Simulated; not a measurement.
## OCH3 on Ru(0001), ontop start, 2x2 cell: work function, bands and core levels

Wanted: core-level shifts and unfolded surface bands for OCH3 on Ru(0001), ontop start, 2x2 cell.

Method: DFT, PBE, plane-wave PAW, scalar-relativistic; PAW set soft_1, in the first sound run; inputs show where later runs differ.

Report form: the programs' logs are mostly left out.

## 1. The structure

The cell holds 4 atoms: 4 Ru. Cell: a = 2.720 Å, b = 2.720 Å, c = 21.420 Å, α = 90.0°, β = 90.0°, γ = 60.0°. It derives from Ru. Vacuum lies along c.

## 2. The clean face

The clean face is the reference for what the added atoms change.

input.yaml reads:

```yaml
crystal:
  lattice:
    - [2.72, 0.0, 0.0]
    - [1.36, 2.3555890983, 0.0]
    - [0.0, 0.0, 21.42]
  atoms:
    - { symbol: Ru, position: [0.0, 0.0, 0.649859944] }
    - { symbol: Ru, position: [0.666666667, 0.666666667, 0.549953315] }
    - { symbol: Ru, position: [0.0, 0.0, 0.450046685] }
    - { symbol: Ru, position: [0.666666667, 0.666666667, 0.350140056] }
kpoints:
  mp_grid: { grid: [18, 18, 1] }
scf:
  occupations: { method: fermi_dirac, width: 0.05 }
  n_extra_bands: 12
hamiltonian:
  xc: pbe
  pseudopotentials: { kind: paw, paw: { folder: soft_1 } }
output:
  forces: true
  write_potential: true
  volumetric_format: []
  dos:
    projected: true
    de: 0.05
    e_range: [-30, 12]
    method: { smearing: { sigma: 0.1, scheme: gaussian } }
efield:
  axis: 3
  dipole_correction: true
relax:
  f_tol: 0.03
  max_steps: 50
  constraints: [{ sites: [2, 3] }]
```

The run is started by

```bash
dft run input.yaml --threads 8 --pin off --max-ram 40960MiB --backend cuda --events-out ev --progress --plain --runs-dir out
```

Elapsed: 3.7 s, on 1 × NVIDIA GB200 with 8 threads of Arm Neoverse V2, shared host; peak memory 1.2 GiB.

Step by step:

```tsv
step	energy less that of the first step (eV)	largest force component (eV/Å)
1	0.0000	0.5829
2	-0.0115	0.4065
3	-0.0197	0.0171
4	-0.0197	0.0172
```

The run keeps the 6 symmetry operations that it works with, so distortions that break them were not tested.

The atoms that moved most (Å):

```tsv
atom	dx	dy	dz	length
Ru1	0.000	0.000	-0.062	0.062
```

Numbers from this step:

| Property | Result |
| --- | --- |
| free energy | -23512.8137 eV |
| energy at zero smearing | -23512.7936 eV |
| smearing term TS | 0.04026 eV |
| Fermi energy | 6.248 eV |
| symmetry operations | 6 |
| zero of energy | Fermi level |
| share of occupied states in no projected shell | 0.0131 of the occupied states in the window |
| DOS at the Fermi level | 4.880 states/eV/cell |
| work function, upper face | 5.035 eV |
| work function, lower face | 5.077 eV |

The DOS has structure finer than the step of the table below, so its rows give means over 0.5 eV, whole bins alone (the curve runs from -9.18 to 6.03 eV). Peaks (eV: height): total -2.67: 7.53, -1.98: 8.77, 1.02: 7.60, 1.32: 7.72; Ru 4d -2.67: 7.08, -1.98: 8.27, 1.02: 7.29, 1.32: 7.27; Ru 5s -5.78: 0.998, -5.28: 0.976, 2.92: 0.858, 3.83: 1.02; Ru 5p* 3.83: 0.788, 4.72: 0.823, 5.12: 1.49, 5.72: 1.57.

* holds the states left over by the projection beside any projected weight of its own. DOS against E, zero at the Fermi level; means over each step; values in states/eV/cell:

```tsv
E (eV)	total	Ru 4d	Ru 5s	Ru 5p*
-8.0	2.1e-5	0	2.0e-5	0
-7.5	0.0879	8.2e-4	0.0856	0.00147
-7.0	0.223	0.00446	0.213	0.00563
-6.5	0.298	0.0258	0.262	0.00990
-6.0	1.88	1.30	0.554	0.0290
-5.5	4.77	3.91	0.795	0.0643
-5.0	4.73	3.95	0.707	0.0763
-4.5	5.36	4.70	0.550	0.107
-4.0	5.16	4.81	0.246	0.109
-3.5	4.38	3.98	0.309	0.0920
-3.0	4.86	4.58	0.204	0.0790
-2.5	6.15	5.83	0.238	0.0863
-2.0	7.99	7.50	0.330	0.161
-1.5	6.92	6.24	0.493	0.181
-1.0	4.14	3.70	0.304	0.130
-0.5	4.77	4.31	0.328	0.132
0.0	4.99	4.52	0.336	0.132
0.5	4.70	4.33	0.273	0.0962
1.0	6.71	6.38	0.233	0.0977
1.5	6.17	5.73	0.371	0.0685
2.0	1.56	1.02	0.413	0.123
2.5	1.18	0.531	0.491	0.162
3.0	1.45	0.466	0.650	0.337
3.5	0.901	0.257	0.383	0.261
4.0	1.45	0.313	0.617	0.517
4.5	1.08	0.182	0.429	0.466
5.0	1.53	0.166	0.472	0.891
5.5	1.61	0.111	0.334	1.17
```

This run's widths, added to any smearing of the DOS itself: Gaussian 0.6 eV, Lorentzian 0.05 eV. Intensity against binding energy, zero at the Fermi level; values in % of the maximum within 13 eV:

```tsv
binding energy (eV)	21.2 eV	60 eV	150 eV	1486.7 eV	8047.8 eV
-1.0	0.493	0.485	0.491	0.498	0.516
-0.5	2.77	2.73	2.76	2.80	2.92
0.0	29.9	29.5	29.8	30.2	31.8
0.5	55.5	54.8	55.3	56.1	58.2
1.0	56.8	56.2	56.7	57.4	59.5
1.5	85.1	84.3	85.0	85.8	88.3
2.0	99.2	99.3	99.2	99.0	98.1
2.5	85.0	83.7	84.4	84.8	83.0
3.0	67.3	64.7	66.3	67.7	67.4
3.5	56.0	53.3	55.0	56.9	58.2
4.0	65.8	62.5	64.6	66.8	67.9
4.5	64.6	62.0	64.1	65.8	71.0
5.0	56.6	53.6	56.4	58.0	66.9
5.5	51.4	47.7	51.2	53.2	64.1
6.0	21.2	19.7	21.5	22.4	31.2
6.5	2.36	2.29	2.81	3.01	8.32
7.0	0.510	0.567	0.886	0.997	5.01
7.5	0.279	0.303	0.450	0.501	2.33
8.0	0.184	0.179	0.198	0.206	0.382
8.5	0.139	0.133	0.140	0.144	0.181
9.0	0.110	0.106	0.111	0.114	0.136
```

The planar mean, electrostatic potential oscillates, so the rows of the table below give means over windows of 1 Å about each position, cut where the curve ends. Its maxima inside the range that stand out by 2 % of the span (Å: eV): 8.6: -1.85, 10.7: -1.90, 12.8: -2.53. Its minima: 7.4: -26.9, 9.7: -27.4, 11.8: -27.4, 13.8: -27.1.

From the Fermi level. Table of planar mean, electrostatic potential by z; means over each step:

z (Å), planar mean, electrostatic potential (eV) and a bar from the least value:
```
        0        5.1 ##############################
        1        5.1 ##############################
        2        5.1 ##############################
        3        5.1 ##############################
        4        5.1 ##############################
        5        4.9 ##############################
        6        3.2 ############################
        7      -14.6 ########
        8      -15.0 ########
        9      -11.8 ###########
       10      -18.6 ####
       11       -8.8 ##############
       12      -21.5 
       13       -7.9 ###############
       14      -21.8 
       15        0.0 ########################
       16        4.7 ##############################
       17        5.0 ##############################
       18        5.0 ##############################
       19        5.0 ##############################
       20        5.0 ##############################
       21        5.0 ##############################
```

Recipe: projected DOS times atomic cross section and asymmetry factor (unpolarised light, 45° from the beam), occupied states only, Fermi edge at 77 K, a Lorentzian width of 0.05 eV growing by 0 eV per eV of binding energy, and a resolution of 0.6 eV. Each atom is damped by exp[−depth/(λ cos θ)], θ = 45° from the normal, λ from the universal curve. Curves are cut 10 eV under the photon energy, above any shell that the free atom's threshold puts out of reach, or at the lower edge of the window: 9.2 eV at 21.2 eV, 9.2 eV at 60 eV, 9.2 eV at 150 eV, 9.2 eV at 1486.7 eV and 9.2 eV at 8047.8 eV. Matrix elements of the solid and inelastic losses aren't modelled, nor non-dipole terms, which matter above 3 keV.

Share of each shell in the spectrum's area (%), by photon energy:

```tsv
shell	21.2 eV	60 eV	150 eV	1486.7 eV	8047.8 eV
Ru 5s	0.0	0.4	1.4	1.7	14.5
Ru 4d	99.9	99.6	98.5	98.2	84.9
```

Cross sections used, in Mb an electron:

```tsv
shell	21.2 eV	60 eV	150 eV	1486.7 eV	8047.8 eV
Ru 5s	0.017	0.023	0.0090	2.4e-4	8.8e-6
Ru 4d	3.8	0.57	0.047	0.0013	4.3e-6
```

At the Fermi level the DOS is 4.88 states/eV a cell, and on the broadened curves Ru 4d holds 92 % of the total there.

## 3. Relaxation

System of this step: H3Ru16CO. The cell holds 21 atoms: 3 H, 1 C, 1 O and 16 Ru. Its edges and angles: a = 5.440 Å, b = 5.440 Å, c = 25.170 Å, α = 90.0°, β = 90.0°, γ = 60.0°. It derives from Ru. How the cell was made: adsorbate; added: OCH3; site: ontop; coverage 0.25 monolayer; cell: 2x2; on one face. Regions: ad, 5 atoms (3 H, 1 C and 1 O); L1, 4 atoms (4 Ru); L2, 4 atoms (4 Ru); L3, 4 atoms (4 Ru); rest, 4 atoms (4 Ru). Vacuum lies along c.

The cut or typed positions aren't at rest, and spectra shift with geometry, so the relaxation comes first. 8 atoms are held to stand for the bulk. A dipole correction cancels the field between unlike faces.

input.yaml reads:

```yaml
crystal:
  lattice:
    - [5.44, 0.0, 0.0]
    - [2.72, 4.7111781966, 0.0]
    - [0.0, 0.0, 25.17]
  atoms:
    - { symbol: H, position: [0.192865613, 0.0, 0.702026222] }
    - { symbol: H, position: [0.813259538, 0.188912404, 0.702026222] }
    - { symbol: H, position: [0.001139862, 0.811087596, 0.702026222] }
    - { symbol: C, position: [0.000360068, 0.0, 0.686928884] }
    - { symbol: O, position: [0.000116071, 0.0, 0.630512515] }
    - { symbol: Ru, position: [0.0, 0.0, 0.553039333] }
    - { symbol: Ru, position: [0.5, 0.0, 0.553039333] }
    - { symbol: Ru, position: [0.0, 0.5, 0.553039333] }
    - { symbol: Ru, position: [0.5, 0.5, 0.553039333] }
    - { symbol: Ru, position: [0.833333333, 0.333333333, 0.468017481] }
    - { symbol: Ru, position: [0.333333333, 0.333333333, 0.468017481] }
    - { symbol: Ru, position: [0.833333333, 0.833333333, 0.468017481] }
    - { symbol: Ru, position: [0.333333333, 0.833333333, 0.468017481] }
    - { symbol: Ru, position: [0.0, 0.0, 0.38299563] }
    - { symbol: Ru, position: [0.5, 0.0, 0.38299563] }
    - { symbol: Ru, position: [0.0, 0.5, 0.38299563] }
    - { symbol: Ru, position: [0.5, 0.5, 0.38299563] }
    - { symbol: Ru, position: [0.833333333, 0.333333333, 0.297973778] }
    - { symbol: Ru, position: [0.333333333, 0.333333333, 0.297973778] }
    - { symbol: Ru, position: [0.833333333, 0.833333333, 0.297973778] }
    - { symbol: Ru, position: [0.333333333, 0.833333333, 0.297973778] }
kpoints:
  mp_grid: { grid: [6, 6, 1] }
scf:
  occupations: { method: fermi_dirac, width: 0.05 }
  n_extra_bands: 16
hamiltonian:
  xc: pbe
  pseudopotentials: { kind: paw, paw: { folder: soft_1 } }
output:
  forces: true
  write_potential: true
  volumetric_format: []
efield:
  axis: 3
  dipole_correction: true
relax:
  f_tol: 0.03
  max_steps: 45
  constraints: [{ sites: [13, 14, 15, 16, 17, 18, 19, 20] }]
```

It took 36 s on 1 × NVIDIA GB200 with 8 threads; peak memory 1.4 GiB; 2.1 min of CPU time.

This run has no spin polarisation although its electron count is odd.

Step by step (22 of 33):

```tsv
step	energy less that of the first step (eV)	largest force component (eV/Å)
1	0.0000	1.0209
3	-0.1697	0.4579
4	-0.1738	0.2216
6	-0.1751	0.0225
7	-0.1752	0.0184
9	-0.1755	0.0943
10	-0.1764	0.0911
12	-0.1825	0.1798
13	-0.1918	0.2612
15	-0.2493	0.4624
16	-0.3095	0.5005
18	-0.4301	0.3472
19	-0.4656	0.1737
21	-0.5542	0.3142
22	-0.6119	0.2397
24	-0.7098	0.3192
25	-0.7411	0.3127
27	-0.8065	0.1613
28	-0.8227	0.1022
30	-0.8328	0.1683
31	-0.8328	0.1645
33	-0.8336	0.0078
```

The atoms that moved most (Å):

```tsv
atom	dx	dy	dz	length
H1	-1.509	-1.312	-0.451	2.050
H3	-1.749	-0.422	-0.451	1.855
C4	-1.360	-0.792	-0.437	1.633
O5	-1.360	-0.787	-0.441	1.632
H2	-0.856	-0.645	-0.446	1.161
Ru9	0.001	0.000	-0.094	0.094
Ru7	0.020	-0.011	-0.043	0.049
Ru8	0.000	0.023	-0.043	0.049
```

Numbers from this step:

```
free energy               : -94917.5170 eV
energy at zero smearing   : -94917.4270 eV
smearing term TS          : 0.1802 eV
Fermi energy              : 5.596 eV
symmetry operations       : 1
work function, upper face : 3.257 eV
work function, lower face : 5.032 eV
```

The relaxation ends 40 meV an atom lower, with a largest force component of 0.0078 eV/Å on the free atoms. For the work function, upper face, step 2 gave 5.03 eV; this run, with 21 atoms, gives 3.26 eV (-35 %).

(Part 1 of 3 ends here.)

[Logs are printed without paths, hosts, clocks, repeated set-up lines and the standing remarks that a program may print on its own settings, such as how far it seeks lower states.]

[Hosts, paths, dates, database ids (printed as entryN), source tags and the programs' standing remarks are cut or masked in the printed files.]

[Maps of the electrostatic potential energy from the program leave out the sawtooth potential of an applied field or a dipole correction, so their vacuum need not be flat; work functions include it.]
